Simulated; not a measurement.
## Supercells of generalised stacking fault on (111) (glide set) of a GaP-AlP solid solution (72 atoms): plane waves and support functions

The cell holds 72 atoms: 18 Al, 36 P and 18 Ga. Its edges and angles: a = 6.683 Å, b = 11.576 Å, c = 19.136 Å, α = 90.0°, β = 86.7°, γ = 90.0°. It derives from GaP and AlP. zinc-blende GaP (a = 5.4569 A), cell with z along [111], 1 x 3 x 2 periods; the third cell vector is tilted by 0.167 of 1/2[11-2] and lengthened by 0.2 A, so the cell holds one fault (glide set); displaced by a Gaussian of 0.01 A; 18 of 36 Ga sites given to Al at random (lattice constant by Vegard's rule between GaP and AlP). The structure's axis is c.

| Item | Value |
| --- | --- |
| method | Kohn-Sham DFT, revPBE, PAW (set soft_2), plane waves (and 1 further level or step) |
| program | unnamed code |
| settings of one run | cutoff 420 eV, 5×3×2 k-mesh, Gaussian occupations, smearing width 0.025 eV, threads 4, outputs asked (dos, eigenvalues, forces, populations, stress), repeats 1×1×1, PAW set soft 2 |
| cost | 5 runs, 16 min in all on 4 threads of Arm Neoverse V2, shared host (the runs of this entry) |
| notes | The program’s warnings: slots ram shed. In some support-function runs the search for missed states was left out or partial. The highest filled and lowest empty levels differ by 0.530 eV (on the run’s k-points); a semilocal functional tends to put such gaps too low. The geometry was built by rule, was displaced at random and isn’t relaxed at this level: its force components are 0.34 eV/Å r.m.s. The host structure and its lattice constant were typed by rule, without a check against the phase diagram. |
| free energy per atom | -1461.0823 eV/atom |
| density | 3.209 g/cm³ |
| pressure | 4.616 GPa |
| r.m.s. force component | 0.3391 eV/Å |
| spacing of highest filled and lowest empty level | 0.5297 eV |
| wall time of the 5 DFT runs | 16 min |

Repeating the cell at Γ samples more k-points: in plane waves the energy difference from the dense mesh goes from 31.0 meV/atom at 72 atoms to 36.1 at 144, and the force difference from 111 to 19 meV/Å. At equal size the support functions lie 0.93 meV/atom below plane waves, likely because their grid holds more waves than 420 eV; no run tests this.

[Hosts, paths, dates, database ids (printed as entryN), source tags and the programs' standing remarks are cut or masked in the printed files.]
